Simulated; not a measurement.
Two G0W0 runs on In5GaAsP5 (zincblende [001] superlattice).

The cell holds 12 atoms: 5 In, 5 P, 1 Ga and 1 As. Its edges and angles: a = 4.133 Å, b = 4.125 Å, c = 17.537 Å, α = 90.0°, β = 90.0°, γ = 90.0°. It derives from InP. Regions: InP, 10 atoms (5 In and 5 P); GaAs, 2 atoms (1 Ga and 1 As). The structure's axis is c.

```xyz
12
Lattice="4.1333 0.0000 0.0000 0.0000 4.1253 0.0000 0.0000 0.0000 17.5368" Properties=species:S:1:pos:R:3 pbc="T T T"
In    0.0000    0.0000    0.7180
P     2.0666    0.0000    2.1954
In    2.0666    2.0627    3.6794
P     0.0000    2.0627    5.1563
In    0.0000    0.0000    6.6383
P     2.0666    0.0000    8.1151
In    2.0666    2.0627    9.5969
P     0.0000    2.0627   11.0733
In    0.0000    0.0000   12.5540
P     2.0666    0.0000   14.0417
Ga    2.0666    2.0627   15.3059
As    0.0000    2.0627   16.6599
```

The structure was relaxed with PBEsol. The runs that relaxed it are not among those shown.

The first (start PBEsol, 4×4×2 mesh, 1247 empty bands, screening to 150 eV, PAW set soft_1 files; 1 × NVIDIA H100 80GB HBM3 (shared by 6 runs) with 3 threads of AMD EPYC 7R13 (Zen 3), shared host) gave, on its mesh: starting gap 0.42 eV, G0W0 gap 0.99 eV, RPA ε∞ (mean) 44.14, 2.7 min.

The second gave: starting gap 0.42 eV, G0W0 gap 1.01 eV, RPA ε∞ (mean) 44.21, 49 s.

**Question.** What was changed in the input? Choose among start, files, mesh, bands and cutoff, frequency model or another key.

Changed: empty bands from 1247 to 315 and screening cutoff (eV) from 150.0 to 60. The starting gap stayed, which rules out the functional and points to the GW step. Other changes could give like numbers; this is the one that was made.

Limits: not at the basis limit; mesh may overstate the screening; no spin-orbit coupling; coarse k mesh.

[Paths, hosts, dates, memory and timing lines, banners, echoed tables and standing remarks are left out of the program output.]

[Logs are printed without paths, hosts, clocks, repeated set-up lines and the standing remarks that a program may print on its own settings, such as how far it seeks lower states.]

[Runs of the session that timed out or met a known fault of the program may be left out.]

[Cells called generated may have been cut or substituted from an entry of the Crystallography Open Database or the Materials Project.]

[Hosts, paths, dates, database ids (printed as entryN), source tags and the programs' standing remarks are cut or masked in the printed files.]
